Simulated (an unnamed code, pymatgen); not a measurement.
**Sc3BRu: calculated diffraction lines**

Space group Pm-3m (no. 221), a = 4.5315 Å.

| site | atom | x | y | z |
| --- | --- | --- | --- | --- |
| 1a | Ru | 0 | 0 | 0 |
| 3c | Sc | 1/2 | 1/2 | 0 |
| 1b | B | 1/2 | 1/2 | 1/2 |

A made-up structure: cell and coordinates come from a PBE relaxation of a made-up starting structure.

Give the powder pattern for Cu Kα (mean) X-rays, λ = 1.54184 Å, 2θ from 0° to 130° (lines of intensity 1 or more; isotropic B of 1.06 Å² (Ru), 1.71 Å² (Sc) and 2.22 Å² (B)).

```tsv
2θ (°)	d (Å)	I	hkl
19.590	4.5315	14.5	100
27.843	3.2042	23.6	110
34.275	2.6162	100.0	111
39.785	2.2657	53.4	200
44.719	2.0265	7.7	210
49.256	1.8500	8.9	211
57.526	1.6021	29.2	220
61.378	1.5105	3.8	221, 300
65.093	1.4330	3.6	310
68.700	1.3663	26.9	311
72.220	1.3081	8.2	222
75.671	1.2568	1.6	320
79.071	1.2111	3.9	321
85.766	1.1329	3.4	400
89.087	1.0990	2.1	322, 410
92.404	1.0681	2.0	411, 330
95.729	1.0396	8.9	331
99.074	1.0133	9.2	420
102.451	0.9888	1.7	421
105.872	0.9661	1.1	332
112.908	0.9250	7.7	422
116.561	0.9063	1.0	430, 500
120.333	0.8887	3.3	431, 510
124.258	0.8721	9.4	511, 333
```

The strongest lines are 111 at 34.27°, 200 at 39.78° and 220 at 57.53°. These are simulated lines (pymatgen; kinematic powder X-ray diffraction, neutral independent atoms without anomalous dispersion, Lorentz-polarisation factor of an unpolarised beam without monochromator).

Intensity goes as |F|² × multiplicity × Lorentz-polarisation factor, with F = Σ f exp(−B s²) × Σ exp 2πi(hx + ky + lz) over the elements, s = sin θ/λ (f in electrons):

| hkl | s (Å⁻¹) | Ru: f·T × phase sum | Sc: f·T × phase sum | B: f·T × phase sum | abs F | m | LP | I |
| --- | --- | --- | --- | --- | --- | --- | --- | --- |
| 111 | 0.191 | 34.11 × (1.00) | 14.46 × (3.00) | 2.58 × (-1.00) | 74.9 | 8 | 20.3 | 100.0 |
| 320 | 0.398 | 22.05 × (1.00) | 7.91 × (-1.00) | 1.19 × (-1.00) | 13.0 | 24 | 3.6 | 1.6 |
| 200 | 0.221 | 32.18 × (1.00) | 13.35 × (3.00) | 2.24 × (1.00) | 74.5 | 6 | 14.6 | 53.4 |

For 111, |F| is 94 % of what all atoms in phase would give; for 320 it is 28 %.

Give the powder pattern for neutrons of λ = 1.594 Å (absorption by B left out), 2θ from 5° to 120° (lines of intensity 2 or more; no thermal factor).

```csv
2θ (°),d (Å),I,hkl
20.260,4.5315,14.2,100
35.472,2.6162,87.5,111
41.190,2.2657,81.3,200
46.318,2.0265,12.2,210
59.665,1.6021,87.8,220
63.693,1.5105,9.2,"221, 300"
71.371,1.3663,83.9,311
75.074,1.3081,42.7,222
78.714,1.2568,5.6,320
89.421,1.1329,26.8,400
92.967,1.0990,9.6,"410, 322"
100.108,1.0396,61.5,331
103.731,1.0133,98.6,420
107.412,0.9888,9.0,421
119.002,0.9250,100.0,422
```

The strongest lines are 422 at 119.00°, 420 at 103.73° and 220 at 59.66°. These are simulated lines (pymatgen; kinematic powder neutron diffraction, constant wavelength, bound coherent scattering lengths of natural elements, Lorentz factor 1/(sin² θ cos θ), nuclear scattering alone).

Scattering powers: Ru Z = 44, b = 7.03 fm, Sc Z = 21, b = 12.29 fm and B Z = 5, b = 5.3 fm.

Natural B absorbs thermal neutrons strongly, which the calculation leaves out; a real measurement needs a thin or isotope-enriched sample.

Run times and hardware (Sc3BRu), all on 4 threads of Arm Neoverse V2, shared host:

| program | run | level | atoms | k-mesh | cutoff | wall time |
| --- | --- | --- | --- | --- | --- | --- |
| pymatgen | X-ray powder pattern | – | – | – | – | 1.3 s |
| pymatgen | neutron powder pattern | – | – | – | – | 1 s |
| unnamed code | cell relaxation | PBE | 5 | 6×6×6 | 420 eV | 3.7 s |

[Logs are printed without paths, hosts, clocks, repeated set-up lines and the standing remarks that a program may print on its own settings, such as how far it seeks lower states.]

[A formula made up here can match a known compound.]
